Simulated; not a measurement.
# Tc(0001) / 5.0 Å vacuum / Tc(0001): how fine must the k-mesh be?

A convergence test of the meshes for Tc(0001) / 5.0 Å vacuum / Tc(0001).

Method: plane-wave DFT, PBE, PAW files; density and current solved under bias between two reservoirs (Landauer), atoms on ideal sites.

Report form: the programs' logs are mostly left out.

## (1) The starting structure

The cell holds 24 atoms: 24 Tc. Its edges and angles: a = 2.740 Å, b = 2.740 Å, c = 67.378 Å, α = 90.0°, β = 90.0°, γ = 120.0°. It derives from Tc. Regions: left lead, 12 atoms (12 Tc); right lead, 12 atoms (12 Tc). Vacuum lies along c.

## (2) Transmission mesh of span 12 Å

This rung takes 5×5 points for the density and 6×6 for the transmission; the ladder names a rung by the width, 12 Å, that the transmission's count times the spacing of lattice rows has to reach. The coarsest rung comes first, to see how wrong a quick look can be.

Input file input.yaml:

```yaml
crystal:
  lattice:
    - [2.74, 0.0, 0.0]
    - [-1.37, 2.3729096064, 0.0]
    - [0.0, 0.0, 67.378]
  atoms:
    - { symbol: Tc, position: [0.3333333333, 0.6666666667, 0.1038914779] }
    - { symbol: Tc, position: [0.6666666667, 0.3333333333, 0.1365282436] }
    - { symbol: Tc, position: [0.3333333333, 0.6666666667, 0.1691650094] }
    - { symbol: Tc, position: [0.6666666667, 0.3333333333, 0.2018017751] }
    - { symbol: Tc, position: [0.3333333333, 0.6666666667, 0.2344385408] }
    - { symbol: Tc, position: [0.6666666667, 0.3333333333, 0.2670753065] }
    - { symbol: Tc, position: [0.3333333333, 0.6666666667, 0.2997120722] }
    - { symbol: Tc, position: [0.6666666667, 0.3333333333, 0.3323488379] }
    - { symbol: Tc, position: [0.3333333333, 0.6666666667, 0.3649856036] }
    - { symbol: Tc, position: [0.6666666667, 0.3333333333, 0.3976223693] }
    - { symbol: Tc, position: [0.3333333333, 0.6666666667, 0.430259135] }
    - { symbol: Tc, position: [0.6666666667, 0.3333333333, 0.4628959007] }
    - { symbol: Tc, position: [0.6666666667, 0.3333333333, 0.5371040993] }
    - { symbol: Tc, position: [0.3333333333, 0.6666666667, 0.569740865] }
    - { symbol: Tc, position: [0.6666666667, 0.3333333333, 0.6023776307] }
    - { symbol: Tc, position: [0.3333333333, 0.6666666667, 0.6350143964] }
    - { symbol: Tc, position: [0.6666666667, 0.3333333333, 0.6676511621] }
    - { symbol: Tc, position: [0.3333333333, 0.6666666667, 0.7002879278] }
    - { symbol: Tc, position: [0.6666666667, 0.3333333333, 0.7329246935] }
    - { symbol: Tc, position: [0.3333333333, 0.6666666667, 0.7655614592] }
    - { symbol: Tc, position: [0.6666666667, 0.3333333333, 0.7981982249] }
    - { symbol: Tc, position: [0.3333333333, 0.6666666667, 0.8308349906] }
    - { symbol: Tc, position: [0.6666666667, 0.3333333333, 0.8634717564] }
    - { symbol: Tc, position: [0.3333333333, 0.6666666667, 0.8961085221] }
kpoints:
  mp_grid: { grid: [5, 5, 1] }
hamiltonian:
  xc: pbe
scf:
  occupations: { method: fermi_dirac, width: 0.1 }
  max_iter: 80
output:
  current_voltage:
    leads: [[5, 7], [17, 19]]
    bias: [0.5]
    kmesh: [6, 6]
    de: 0.036
    electrode_ends: [11, 12]
  write_potential: true
  write_density: true
  volumetric_format: npy
```

Run with:

```
> dft run input.yaml --threads 4 --pin off --max-ram 15360MiB --backend cpu --events-out ev --progress --plain --runs-dir out
```

It took 4 min on 4 threads of Arm Neoverse V1, shared host; peak memory 3.9 GiB; 15 min of CPU time.

The run finished; it serves as a test, and its numbers are not taken as the result.

## (3) Transmission mesh of span 25 Å

This rung takes 8×8 points for the density and 12×12 for the transmission; the ladder names a rung by the width, 25 Å, that the transmission's count times the spacing of lattice rows has to reach.

Edit input.yaml of step 2 so:

```diff
@@ -31,3 +31,3 @@
 kpoints:
-  mp_grid: { grid: [5, 5, 1] }
+  mp_grid: { grid: [8, 8, 1] }
 hamiltonian:
@@ -41,3 +41,3 @@
     bias: [0.5]
-    kmesh: [6, 6]
+    kmesh: [12, 12]
     de: 0.036
```

Elapsed: 8.6 min, on 4 threads; peak memory 4.6 GiB; 32 min of CPU time.

The run finished; it serves as a test, and its numbers are not taken as the result.

## (4) Transmission mesh of span 50 Å

This rung takes 8×8 points for the density and 22×22 for the transmission; the ladder names a rung by the width, 50 Å, that the transmission's count times the spacing of lattice rows has to reach.

Edit input.yaml of step 3 so:

```diff
@@ -41,3 +41,3 @@
     bias: [0.5]
-    kmesh: [12, 12]
+    kmesh: [22, 22]
     de: 0.036
```

Run time: 12 min. Hardware: 4 threads; peak memory 4.6 GiB; 41 min of CPU time.

Numbers from this step:

```yaml
free_energy: -129549.4825 eV
energy_at_zero_smearing: -129549.0867 eV
fermi_energy: 16.60 eV
conductance_at_0_v: 1.39e14 S/m²
conductance_at_0_v_per_cell: 0.1168 G₀
current_at_0p5_v: 2.95e-6 A
voltage_drop_at_0p5_v: 0.4620 V
cell_area: 6.502 Å²
i_v_at_the_lowest_positive_bias_per_cell: 0.07622 G₀
```

Cell area 6.502 Å². Current through one cell, I against bias:

```csv
bias (V),"current through one cell, I (μA)"
0.000,0
0.500,2.95
```

Curves for up to five of the biases; the window between the two Fermi levels is ±V/2. The transmission per spin, zone mean by energy, zero at the mean Fermi level; read off at these points:

```csv
energy (eV),0 V,0.5 V
-0.540,-,0.0721
-0.504,-,0.0671
-0.468,-,0.0831
-0.432,-,0.106
-0.396,-,0.0893
-0.360,-,0.0675
-0.324,-,0.0720
-0.288,0.124,0.0789
-0.252,0.124,0.116
-0.216,0.123,0.107
-0.180,0.130,0.104
-0.144,0.105,0.0912
-0.108,0.112,0.0824
-0.072,0.129,0.0678
-0.036,0.119,0.0567
0.000,0.106,0.0639
0.036,0.127,0.0554
0.072,0.141,0.0481
0.108,0.142,0.0490
0.144,0.115,0.0760
0.180,0.120,0.0765
0.216,0.167,0.0941
0.252,0.129,0.0944
0.288,0.114,0.0895
0.324,-,0.0869
0.360,-,0.0947
0.396,-,0.107
0.432,-,0.118
0.468,-,0.0992
0.504,-,0.0790
0.540,-,0.0872
```

The open channels of the leads at 0 V, zone mean by energy, zero at the Fermi level:

```csv
energy (eV),channels left,channels right
-0.288,1.64,1.64
-0.252,1.57,1.57
-0.216,1.56,1.56
-0.180,1.53,1.53
-0.144,1.50,1.50
-0.108,1.5,1.5
-0.072,1.54,1.54
-0.036,1.48,1.48
0.000,1.51,1.51
0.036,1.52,1.52
0.072,1.61,1.61
0.108,1.45,1.45
0.144,1.36,1.36
0.180,1.34,1.34
0.216,1.36,1.36
0.252,1.36,1.36
0.288,1.38,1.38
```

The Hartree potential energy less that at 0 V, planar mean, 0.5 V by z:

z (Å), Hartree potential energy less that at 0 V, planar mean, 0.5 V (eV) and a bar from the least value:
```
      2.5      0.125 ######################
      5.0      0.237 #############################
      7.5      0.252 ##############################
     10.0      0.253 ##############################
     12.5      0.252 ##############################
     15.0      0.249 ##############################
     17.5      0.245 ##############################
     20.0      0.241 #############################
     22.5      0.239 #############################
     25.0      0.225 ############################
     27.5      0.217 ############################
     30.0      0.205 ###########################
     32.5      0.111 #####################
     35.0     -0.171 #####
     37.5     -0.209 ##
     40.0     -0.220 ##
     42.5     -0.225 #
     45.0     -0.235 #
     47.5     -0.237 #
     50.0     -0.240 
     52.5     -0.244 
     55.0     -0.247 
     57.5     -0.247 
     60.0     -0.247 
     62.5     -0.227 #
     65.0     -0.114 ########
```

The biased cycles converged, and the potential of a lead differs from one period to the next by at most 69 meV, more than the few hundredths of an eV wanted.

## (5) Transmission mesh of span 90 Å

This rung takes 12×12 points for the density and 38×38 for the transmission; the ladder names a rung by the width, 90 Å, that the transmission's count times the spacing of lattice rows has to reach.

Edit input.yaml of step 4 so:

```diff
@@ -31,3 +31,3 @@
 kpoints:
-  mp_grid: { grid: [8, 8, 1] }
+  mp_grid: { grid: [12, 12, 1] }
 hamiltonian:
@@ -41,3 +41,3 @@
     bias: [0.5]
-    kmesh: [22, 22]
+    kmesh: [38, 38]
     de: 0.036
```

Elapsed: 26 min, on 4 threads; peak memory 5.8 GiB; 87 min of CPU time.

Numbers from this step:

| Property | Result |
| --- | --- |
| free energy | -129549.3582 eV |
| energy at zero smearing | -129548.9223 eV |
| Fermi energy | 16.58 eV |
| conductance at 0 V | 1.58e14 S/m² |
| conductance at 0 V per cell | 0.1328 G₀ |
| current at 0.5 V | 2.89e-6 A |
| voltage drop at 0.5 V | 0.4488 V |
| I/V at the lowest positive bias, per cell | 0.07466 G₀ |

Cell area 6.502 Å². Table of current through one cell, I by bias:

```csv
bias (V),"current through one cell, I (μA)"
0.000,0
0.500,2.89
```

Curves for up to five of the biases; the window between the two Fermi levels is ±V/2. The transmission per spin, zone mean by energy, zero at the mean Fermi level; read off at these points:

```csv
energy (eV),0 V,0.5 V
-0.540,-,0.0739
-0.504,-,0.0709
-0.468,-,0.0626
-0.432,-,0.0679
-0.396,-,0.0735
-0.360,-,0.0715
-0.324,-,0.0779
-0.288,0.113,0.0788
-0.252,0.0944,0.0889
-0.216,0.123,0.108
-0.180,0.110,0.0959
-0.144,0.0953,0.0865
-0.108,0.104,0.0626
-0.072,0.133,0.0680
-0.036,0.132,0.0548
0.000,0.134,0.0653
0.036,0.131,0.0590
0.072,0.130,0.0625
0.108,0.133,0.0641
0.144,0.142,0.0737
0.180,0.123,0.0746
0.216,0.127,0.0932
0.252,0.134,0.101
0.288,0.130,0.0893
0.324,-,0.0833
0.360,-,0.104
0.396,-,0.0867
0.432,-,0.0921
0.468,-,0.0874
0.504,-,0.0989
0.540,-,0.0986
```

The open channels of the leads at 0 V, zone mean by energy, zero at the Fermi level:

```csv
energy (eV),channels left,channels right
-0.288,1.58,1.58
-0.252,1.54,1.54
-0.216,1.58,1.58
-0.180,1.54,1.54
-0.144,1.49,1.49
-0.108,1.5,1.5
-0.072,1.49,1.49
-0.036,1.48,1.48
0.000,1.50,1.50
0.036,1.49,1.49
0.072,1.46,1.46
0.108,1.46,1.46
0.144,1.44,1.44
0.180,1.45,1.45
0.216,1.40,1.40
0.252,1.40,1.40
0.288,1.44,1.44
```

The Hartree potential energy less that at 0 V, planar mean, 0.5 V by z:

```csv
z (Å),"Hartree potential energy less that at 0 V, planar mean, 0.5 V (eV)"
2,0.0987
4,0.195
6,0.254
8,0.252
10,0.251
12,0.251
14,0.249
16,0.247
18,0.241
20,0.236
22,0.232
24,0.221
26,0.223
28,0.208
30,0.205
32,0.189
34,-0.0739
36,-0.203
38,-0.206
40,-0.215
42,-0.213
44,-0.219
46,-0.226
48,-0.233
50,-0.238
52,-0.243
54,-0.247
56,-0.248
58,-0.249
60,-0.248
62,-0.245
64,-0.166
66,-0.0679
```

The conductance at 0 V is 1.6e14 S/m², 14 % over the 1.4e14 S/m² of the last finished run.

## (6) The ladder

This step: plane-wave DFT, PBE, PAW files; density and current solved under bias between two reservoirs (Landauer), atoms on ideal sites; current against the mesh across the current.

Table of current at 0.5 V by span of the transmission's mesh:

```csv
span of the transmission's mesh (Å),current at 0.5 V (μA)
12.0,2.74
25.0,3.13
50.0,2.95
90.0,2.89
```

Conductance at 0 V against span of the transmission's mesh:

```csv
span of the transmission's mesh (Å),conductance at 0 V (S/m²)
12.0,1.7e14
25.0,1.3e14
50.0,1.4e14
90.0,1.6e14
```

## (7) Results

| Quantity | Value |
| --- | --- |
| current at 0.5 V, least span asked of the mesh across the current 50 Å | 2.953 µA |
| current at 0.5 V, least span asked of the mesh across the current 90 Å | 2.892 µA |

**Reading.** Over the ladder the current at 0.5 V spans 14 %. Against the dearest finished run (26 min), the cheapest (4 min) is 5.2 % off in the current and the next-dearest (12 min) 2.1 %. The dearest run is a reference, not a converged limit. Both meshes change along the ladder, but the two middle rungs share the density's mesh: between them the current moves by 5.5 %, the effect of the transmission's mesh alone. On every other k-point the current of the dearest run differs by up to 5.8 % (at 0.5 V), a sign, though no proof, that the mesh serves. The drop across the junction at 0.5 V runs from 0.449 to 0.462 V, and the leads' misfit from 33 to 69 meV.

[Logs are printed without paths, hosts, clocks, repeated set-up lines and the standing remarks that a program may print on its own settings, such as how far it seeks lower states.]

[Hosts, paths, dates, database ids (printed as entryN), source tags and the programs' standing remarks are cut or masked in the printed files.]
